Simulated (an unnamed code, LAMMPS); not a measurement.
# Elastic response of glassy 57SiO2-27Al2O3-16BaO (mol %) (149 atoms), part 2 of 3

How stiff is glassy 57SiO2-27Al2O3-16BaO (mol %) (149 atoms)?

unnamed code; Kohn-Sham DFT, PBEsol, PAW (set soft_2), plane waves.

The cell: 25 Si, 24 Al, 7 Ba and 93 O. The quench rate of 25 K/ps far exceeds what a furnace or splat quench reaches. The network of bonds at the start is that of the classical potential that made the cell. Sampling is at Γ alone. The levels lack spin–orbit coupling.

So far. Step 2 (Single point at the start): The r.m.s. force at the start is 1.2 eV/Å. Step 3 (Cell and atoms relaxed): The relaxation converged after 19 steps, with a largest force component of 0.047 eV/Å.

## (4) Single point at the relaxed geometry

The electronic structure is read at the final geometry, in a run of its own.

File input.yaml:

```yaml
crystal:
  lattice:
    - [11.84119, -0.06782, 0.03899]
    - [-0.06782, 12.13888, 0.02083]
    - [0.03899, 0.02083, 12.34391]
  atoms:
    - { symbol: Si, position: [0.77349, 0.2245, 0.92572] }
    - { symbol: Si, position: [0.17487, 0.38762, 0.3916] }
    - { symbol: Si, position: [0.70252, 0.06873, 0.25467] }
    - { symbol: Si, position: [0.48017, 0.93698, 0.33045] }
    - { symbol: Si, position: [0.32389, 0.27566, 0.07029] }
    - { symbol: Si, position: [0.85353, 0.86812, 0.20613] }
    [... 137 atom lines left out ...]
    - { symbol: O, position: [0.12057, 0.65254, 0.82413] }
    - { symbol: O, position: [0.06035, 0.79268, 0.05541] }
    - { symbol: O, position: [0.84802, 0.25698, 0.02976] }
    - { symbol: O, position: [0.07023, 0.74476, 0.47947] }
    - { symbol: O, position: [0.15734, 0.46399, 0.93612] }
    - { symbol: O, position: [0.64293, 0.44961, 0.73715] }
kpoints:
  mp_grid: { grid: [1, 1, 1] }
hamiltonian:
  xc: pbesol
scf:
  occupations: { method: fixed }
output:
  forces: true
  stress: true
  populations: intrinsic
  dos:
    method: { smearing: { sigma: 0.1 } }
    de: 0.1
    projected: { site_lists: { Al: [Al], Ba: [Ba], O: [O], Si: [Si] } }
  eigenvalues: true
  write_density: true
  write_potential: true
  volumetric_format: npy
  elf: true
```

Launch:

```bash
> dft run input.yaml --threads 4 --pin off --max-ram 8192MiB --backend cpu --events-out ev --progress --plain --runs-dir out
```

Numbers of over 12 decimals in the logs are rounded to 6 here.

Output:

```text
[...]
Crystal: 149 atoms, lattice volume = 1774.218 Å³
Basis set: ecut = 420 eV, 34671 PW (Γ), exchange–correlation on 160×180×180 points (8 copies of the dense FFT grid, shifted against one another)
Bands: 549, of which v1, the nominal top of the filled ones, is band 400 counted from 1 (399 counted from 0)
Symmetry: 1 space group operations
[...]
k-points: 1
[...]
SCF iter   1: F=—  HF=-121513.481867 eV  |F-HF|=—  |Δ(HF+E_count)|=         —  Δρ=1.29e-2  dr2=2.36e0  ethr=1.77e-3  ⟨swp⟩=6.0  Hψ=2189  notcnv=0  defer=147
[...]
SCF iter  10: F=-121512.762626 eV  HF=-121512.762626 eV  |F-HF|=9.37e-9  |Δ(HF+E_count)|=   3.78e-9  Δρ=6.91e-7  dr2=1.00e-8  ethr=1.25e-11  ⟨swp⟩=8.0  Hψ=3120  notcnv=0
SCF 1 converged in 10 iterations: F = -121512.762626 eV  dr2 = 1.00e-8
[...]
SCF converged after 10 iterations
Free energy (F): -121512.762626 eV
[...]
Internal energy: -121512.762626 eV  (E = F + TS)
E sigma→0 (E₀):  -121512.762626 eV
Fermi energy:    5.595549 eV
[...]
--- Forces (eV/Å), atoms counted from 1 ---
  atom   1  Si    -0.01856819    -0.01052220     0.00201925
  atom   2  Si    -0.00960099     0.00382463    -0.00307705
  atom   3  Si    -0.01657883     0.00144352     0.00999364
  atom   4  Si     0.02931441    -0.04981975     0.04897700
  atom   5  Si    -0.00363815     0.00422386    -0.00276238
  atom   6  Si     0.01499000     0.01838175    -0.00321050
  atom   7  Si    -0.00678172    -0.00940698    -0.02082952
  atom   8  Si     0.02215158     0.01146365     0.00839679
  atom   9  Si    -0.00601474    -0.01878795    -0.00612941
  atom  10  Si     0.00729659     0.00680406    -0.00535111
  atom  11  Si     0.01001020    -0.00086586     0.00866546
  atom  12  Si     0.01386574    -0.00866509    -0.02347351
  atom  13  Si     0.00392586     0.01105579    -0.00797649
  atom  14  Si     0.01407884    -0.01285635     0.00310870
[...]
atom 148  O     -0.00295239     0.00129401    -0.00847752
  atom 149  O      0.00481625     0.00436300    -0.00042209
  max |Σ_I F_I| component: 5.34e-5 eV/Å
--- Stress (GPa, compression-positive) ---
        0.020360       0.009351      -0.000421
        0.009353       0.026352      -0.014183
       -0.000423      -0.014180       0.027397
  P = ⅓ Tr σ = 0.0247 GPa (0.247 kbar)
--- Band table (eV) ---
[...]
--- intrinsic populations: 149 sites ---
  site symbol       q [e]
     0     Si      2.3418
     1     Si      2.3564
     2     Si      2.3364
[...]
148      O      6.8975
  spilling = -0.000000 (of n_electrons = 800.000000)
```

The job ended after 43 s (4 threads of AMD EPYC 7R43, shared host; peak memory 2.9 GiB).

Read from the output:

| Quantity | Value |
| --- | --- |
| free energy | -121512.7626 eV |
| free energy per atom | -815.5219 eV/atom |
| SCF cycles | 10 |
| pressure | 0.0247 GPa |
| r.m.s. force component | 0.01073 eV/Å |
| longest force | 0.07576 eV/Å |
| Fermi energy | 5.596 eV |
| gap (highest filled to lowest empty level) | 3.995 eV |

## (5) Volume -3 %

The relaxed cell is scaled evenly and the atoms are relaxed again; the stress at the end gives one point of P(V).

input.yaml, the sections that differ from step 4:

```yaml
crystal:
  lattice:
    - [11.72157, -0.06713, 0.0386]
    - [-0.06713, 12.01626, 0.02062]
    - [0.0386, 0.02062, 12.21922]
  atoms:
    [... the 149 atom lines of step 4 ...]
output:
  forces: true
  eigenvalues: true
  stress: true
relax:
  f_tol: 0.05
  max_steps: 70
# kpoints, hamiltonian, scf: as in step 4
```

Output:

```text
Warning: output.stress: scf.convergence.dr2_threshold = 1e-7 eV (the SCF's general default) is looser than the 1.08e-8 eV advised for a printed stress (1e-10 eV for each atom of the cell: 149, of which 108 are counted). What an SCF threshold leaves in a stress goes as its square root, and in the free energy as the threshold itself, and one threshold admits the most on a small cell: [...]
[...]
Crystal: 149 atoms, lattice volume = 1720.992 Å³
Basis set: ecut = 420 eV, 33663 PW (Γ), exchange–correlation on 160×162×180 points (8 copies of the dense FFT grid, shifted against one another)
Bands: 549, of which v1, the nominal top of the filled ones, is band 400 counted from 1 (399 counted from 0)
Symmetry: 1 space group operations
[...]
k-points: 1
[...]
SCF iter   1: F=—  HF=-121512.521990 eV  |F-HF|=—  |Δ(HF+E_count)|=         —  Δρ=1.30e-2  dr2=2.29e0  ethr=1.77e-3  ⟨swp⟩=6.0  Hψ=2197  notcnv=0  defer=147
[...]
SCF iter   6: F=-121511.811999 eV  HF=-121511.812020 eV  |F-HF|=2.07e-5  |Δ(HF+E_count)|=   4.00e-5  Δρ=5.38e-5  dr2=4.57e-5  ethr=7.81e-9  ⟨swp⟩=18.0  Hψ=4756  notcnv=0
SCF 1 converged in 6 iterations: F = -121511.811999 eV  dr2 = 4.57e-5
[...]
relax step   1: F+E_penalty+E_count = -121511.81199908 eV  Δ(F+E_penalty+E_count) = +0.000e0 eV  max|allowed force component| = 5.479e-1 eV/Å  Δτ_max = 0.0000 Å  (6 SCF iters, dr2 threshold 6.25e-5 eV, accepted)
[...]
relax step   2: F+E_penalty+E_count = -121512.01687571 eV  Δ(F+E_penalty+E_count) = -2.049e-1 eV  max|allowed force component| = 3.591e-1 eV/Å  Δτ_max = 0.1305 Å  (6 SCF iters, dr2 threshold 1.88e-5 eV, accepted)
[...]
relax step   3: F+E_penalty+E_count = -121512.18803916 eV  Δ(F+E_penalty+E_count) = -1.712e-1 eV  max|allowed force component| = 1.999e-1 eV/Å  Δτ_max = 0.0448 Å  (6 SCF iters, dr2 threshold 8.06e-6 eV, accepted)
relax step   4: F+E_penalty+E_count = -121512.23316177 eV  Δ(F+E_penalty+E_count) = -4.512e-2 eV  max|allowed force component| = 3.688e-1 eV/Å  Δτ_max = 0.2000 Å  (7 SCF iters, dr2 threshold 1.24e-5 eV, accepted)
relax step   5: F+E_penalty+E_count = -121512.19203673 eV  Δ(F+E_penalty+E_count) = +4.113e-2 eV  max|allowed force component| = 5.531e-1 eV/Å  Δτ_max = 0.2000 Å  (7 SCF iters, dr2 threshold 4.21e-5 eV, rejected (line search))
relax step   6: F+E_penalty+E_count = -121512.31492603 eV  Δ(F+E_penalty+E_count) = -8.176e-2 eV  max|allowed force component| = 1.277e-1 eV/Å  Δτ_max = 0.0923 Å  (9 SCF iters, accepted)
relax step   7: F+E_penalty+E_count = -121512.31507730 eV  Δ(F+E_penalty+E_count) = -1.513e-4 eV  max|allowed force component| = 2.174e-1 eV/Å  Δτ_max = 0.1000 Å  (9 SCF iters, accepted)
relax step   8: F+E_penalty+E_count = -121512.33111069 eV  Δ(F+E_penalty+E_count) = -1.603e-2 eV  max|allowed force component| = 1.563e-1 eV/Å  Δτ_max = 0.0941 Å  (7 SCF iters, dr2 threshold 5.67e-6 eV, accepted)
relax step   9: F+E_penalty+E_count = -121512.34004964 eV  Δ(F+E_penalty+E_count) = -8.939e-3 eV  max|allowed force component| = 3.109e-2 eV/Å  Δτ_max = 0.0343 Å  (6 SCF iters, dr2 threshold 1.26e-5 eV, accepted)
[...]
relax step  10: F+E_penalty+E_count = -121512.34005026 eV  Δ(F+E_penalty+E_count) = -6.180e-7 eV  max|allowed force component| = 3.109e-2 eV/Å  Δτ_max = 0.0000 Å  (4 SCF iters, accepted)
SCF converged after 4 iterations
Free energy (F): -121512.340050 eV
[...]
Internal energy: -121512.340050 eV  (E = F + TS)
E sigma→0 (E₀):  -121512.340050 eV
Fermi energy:    5.943701 eV
[...]
--- Forces (eV/Å), atoms counted from 1 ---
  atom   1  Si     0.01454148     0.01216513    -0.01691540
  atom   2  Si    -0.00395294    -0.00296234     0.00128425
  atom   3  Si    -0.01376361    -0.01011860    -0.00024857
  atom   4  Si    -0.02282077     0.01231655    -0.01440489
  atom   5  Si     0.00461701    -0.00339248    -0.00869916
  atom   6  Si     0.00152223    -0.00545106     0.00415806
  atom   7  Si     0.01405718    -0.00772855    -0.00338551
  atom   8  Si     0.00402051     0.02348242     0.00409445
  atom   9  Si    -0.00019801    -0.00955570    -0.00320260
  atom  10  Si    -0.01058512    -0.00228644     0.00670690
  atom  11  Si    -0.00736019     0.00054707     0.00257143
  atom  12  Si    -0.03108789    -0.01353707     0.01520806
  atom  13  Si    -0.01438475    -0.00276813     0.00002765
  atom  14  Si    -0.00763173     0.00158875    -0.01171633
[...]
atom 148  O      0.00485093     0.00339722    -0.00069633
  atom 149  O     -0.00032736     0.00405732    -0.00022704
  max |Σ_I F_I| component: 1.15e-4 eV/Å
--- Stress (GPa, compression-positive) ---
        2.243265       0.024988       0.109050
        0.024989       3.027225      -0.050681
        0.109047      -0.050679       2.789840
  P = ⅓ Tr σ = 2.6868 GPa (26.868 kbar)
--- Band table (eV) ---
[...]
--- Relaxed structure (10 steps of the walk, 9 accepted, 0 SCFs on fresh bases) ---
  F+E_penalty+E_count = -121512.34005026 eV   max|allowed force component| = 3.109e-2 eV/Å
  atoms:
    - { symbol: Si, position: [0.772531, 0.224387, 0.926861] }
    - { symbol: Si, position: [0.180217, 0.389138, 0.390351] }
    - { symbol: Si, position: [0.703025, 0.070533, 0.256184] }
    - { symbol: Si, position: [0.482328, 0.933544, 0.328131] }
[...]
- { symbol: O, position: [0.647025, 0.450702, 0.739873] }
```

Wall time 4.6 min (4 threads); peak memory 2.8 GiB; 17 min of CPU time.

The program notes that the SCF threshold is loose for the stress.

The relaxation converged after 10 steps, 0.528 eV below its start, with a largest force component of 0.031 eV/Å.

Volume -3 %: the energy stands 0.423 eV above that of the reference, at a pressure of 2.69 GPa.

## (6) Volume +3 %

The relaxed cell is scaled to another volume.

Input and log are left out; they have the form of those shown for this kind of step.

The job ended after 11 min (4 threads of AMD EPYC 7R43, shared host; peak memory 3 GiB).

The relaxation was stopped at its limit after 19 steps, 0.684 eV below its start, with a largest force component of 0.055 eV/Å.

Volume +3 %: the energy stands 0.166 eV above that of the reference.

## (7) Volume -6 %

The relaxed cell is scaled to another volume.

Input and log are left out; they have the form of those shown for this kind of step.

Elapsed: 4.1 min, on 4 threads of AMD EPYC 7R43, shared host; peak memory 2.7 GiB.

The relaxation converged after 9 steps, 2.19 eV below its start, with a largest force component of 0.037 eV/Å.

Volume -6 %: the energy stands 1.82 eV above that of the reference, at a pressure of 5.74 GPa.

## (8) Volume +6 %

The relaxed cell is scaled to another volume.

Input and log are left out; they have the form of those shown for this kind of step.

Run time: 6.8 min. Hardware: 4 threads of AMD EPYC 7R43, shared host; peak memory 3.1 GiB.

The relaxation converged after 15 steps, 2.30 eV below its start, with a largest force component of 0.050 eV/Å.

Volume +6 %: the energy stands 0.946 eV above that of the reference, at a pressure of -3.37 GPa.

## (9) Volume -10 %

The relaxed cell is scaled to another volume.

input.yaml, the sections that differ from step 5:

```yaml
crystal:
  lattice:
    - [11.43254, -0.06548, 0.03764]
    - [-0.06548, 11.71996, 0.02011]
    - [0.03764, 0.02011, 11.91791]
  atoms:
    [... the 149 atom lines of step 4 ...]
# kpoints, hamiltonian, scf, output, relax: as in step 5
```

Output:

```text
Warning: output.stress: scf.convergence.dr2_threshold = 1e-7 eV (the SCF's general default) is looser than the 1.08e-8 eV advised for a printed stress (1e-10 eV for each atom of the cell: 149, of which 108 are counted). What an SCF threshold leaves in a stress goes as its square root, and in the free energy as the threshold itself, and one threshold admits the most on a small cell: [...]
[...]
Pseudopotentials: kind: paw
Pseudopotential: Si, paw, valence charge 4, recommended cutoff 420 eV (normal), Si.paw
Pseudopotential: Al, paw, valence charge 3, recommended cutoff 420 eV (normal), Al.paw
Pseudopotential: Ba, paw, valence charge 10, recommended cutoff 420 eV (normal), Ba.paw
Pseudopotential: O, paw, valence charge 6, recommended cutoff 420 eV (normal), O.paw
[... 3 lines on functional and potentials left out ...]
Crystal: 149 atoms, lattice volume = 1596.795 Å³
Basis set: ecut = 420 eV, 31179 PW (Γ), exchange–correlation on 160×160×160 points (8 copies of the dense FFT grid, shifted against one another)
Bands: 549, of which v1, the nominal top of the filled ones, is band 400 counted from 1 (399 counted from 0)
Symmetry: 1 space group operations
Space group: P1 (ITA 1), of the structure as read, at distance tolerance 1.2e-4 Å
k-points: 1
[... 13 lines on functional and potentials left out ...]
Initial density: superposition of atomic densities (neutral atoms: chi_scale 0, normalization atom), corrected by the library's trained network
Initial wavefunctions: pseudopotential atomic-orbital guess
[...]
SCF iter   1: F=—  HF=-121501.422371 eV  |F-HF|=—  |Δ(HF+E_count)|=         —  Δρ=1.29e-2  dr2=2.08e0  ethr=1.77e-3  ⟨swp⟩=5.0  Hψ=2106  notcnv=0  defer=147
preconditioner: auto → Resta (q_TF=auto, 2.431 Å⁻¹)  ε∞=3.5  [insulator: Δε(μ)=4.705 eV  Ē_g=16.633 eV  n_scr=388 (ndim 8)  ℏωp=26.3 eV  f_vac=0.029  ε∞_Penn≈3.5]
[...]
SCF iter   5: F=—  HF=-121500.786090 eV  |F-HF|=—  |Δ(HF+E_count)|=   5.70e-4  Δρ=1.07e-4  dr2=1.57e-4  ethr=4.35e-7  ⟨swp⟩=2.0  Hψ=799  notcnv=0  defer=147
SCF iter   6: F=-121500.786132 eV  HF=-121500.786161 eV  |F-HF|=2.85e-5  |Δ(HF+E_count)|=   7.05e-5  Δρ=6.15e-5  dr2=4.64e-5  ethr=7.81e-9  ⟨swp⟩=19.0  Hψ=4732  notcnv=0
SCF 1 converged in 6 iterations: F = -121500.786132 eV  dr2 = 4.64e-5
[...]
relax step   1: F+E_penalty+E_count = -121500.78613235 eV  Δ(F+E_penalty+E_count) = +0.000e0 eV  max|allowed force component| = 2.105e0 eV/Å  Δτ_max = 0.0000 Å  (6 SCF iters, dr2 threshold 6.25e-5 eV, accepted)
[...]
relax step   2: F+E_penalty+E_count = -121503.40879563 eV  Δ(F+E_penalty+E_count) = -2.623e0 eV  max|allowed force component| = 1.243e0 eV/Å  Δτ_max = 0.1992 Å  (6 SCF iters, dr2 threshold 1.00e-4 eV, accepted)
[...]
relax step   5: F+E_penalty+E_count = -121507.13501997 eV  Δ(F+E_penalty+E_count) = -4.627e-1 eV  max|allowed force component| = 5.334e-1 eV/Å  Δτ_max = 0.2000 Å  (6 SCF iters, dr2 threshold 1.00e-4 eV, accepted)
[...]
relax step  10: F+E_penalty+E_count = -121507.36025939 eV  Δ(F+E_penalty+E_count) = -1.708e-2 eV  max|allowed force component| = 1.462e-1 eV/Å  Δτ_max = 0.0490 Å  (9 SCF iters, accepted)
[...]
relax step  12: F+E_penalty+E_count = -121507.37828126 eV  Δ(F+E_penalty+E_count) = -3.434e-4 eV  max|allowed force component| = 5.865e-2 eV/Å  Δτ_max = 0.0020 Å  (5 SCF iters, accepted)
Step cancelled. What follows is not a result of the run: it is the report of the last solve that finished, which converged after 5 SCF iterations.
Free energy (F): -121507.378281 eV
Harris-Foulkes:  -121507.378281 eV  (|F-HF|=3.29e-8)
Internal energy: -121507.378281 eV  (E = F + TS)
E sigma→0 (E₀):  -121507.378281 eV
Fermi energy:    6.856771 eV
--- Per-component energies (eV) ---
[...]
Σ components = -121507.378281   (vs F -121507.378281, Δ=0.00e0)
--- Forces (eV/Å), atoms counted from 1 ---
  atom   1  Si    -0.01004432     0.01684996    -0.01880084
  atom   2  Si    -0.00769869     0.03333119     0.00678057
  atom   3  Si    -0.02562545     0.01102249     0.00655122
  atom   4  Si    -0.01560637    -0.05757789    -0.00845906
[...]
atom 149  O      0.00543083    -0.00485791     0.00956990
  max |Σ_I F_I| component: 1.33e-4 eV/Å
--- Stress (GPa, compression-positive) ---
        9.412948       0.299592      -0.038190
        0.299591      11.327592       0.273684
       -0.038192       0.273685      10.455585
  P = ⅓ Tr σ = 10.3987 GPa (103.987 kbar)
--- Band table (eV) ---
  k-point 0: bands = ["-18.5009", "-17.9135", "-17.8281", "-17.8114", [... 533 levels ...], "17.2904", "17.3327", "17.3501", "17.3638", "17.3862", "17.4108", "17.4220", "17.4464", "17.4535", "17.4719", "17.4954", "17.5308"]
End of that report.
Error: SIGTERM received: cancelled by the caller after 12 completed ionic steps
```

The job ended after 4.9 min (4 threads; peak memory 2.7 GiB).

The relaxation was stopped at its limit after 12 steps, 6.59 eV below its start, with a largest force component of 0.059 eV/Å.

Volume -10 %: the energy stands 5.38 eV above that of the reference.

(Continued in part 3 of 3.)

[Logs are printed without paths, hosts, clocks, repeated set-up lines and the standing remarks that a program may print on its own settings, such as how far it seeks lower states.]

[Hosts, paths, dates, database ids (printed as entryN), source tags and the programs' standing remarks are cut or masked in the printed files.]
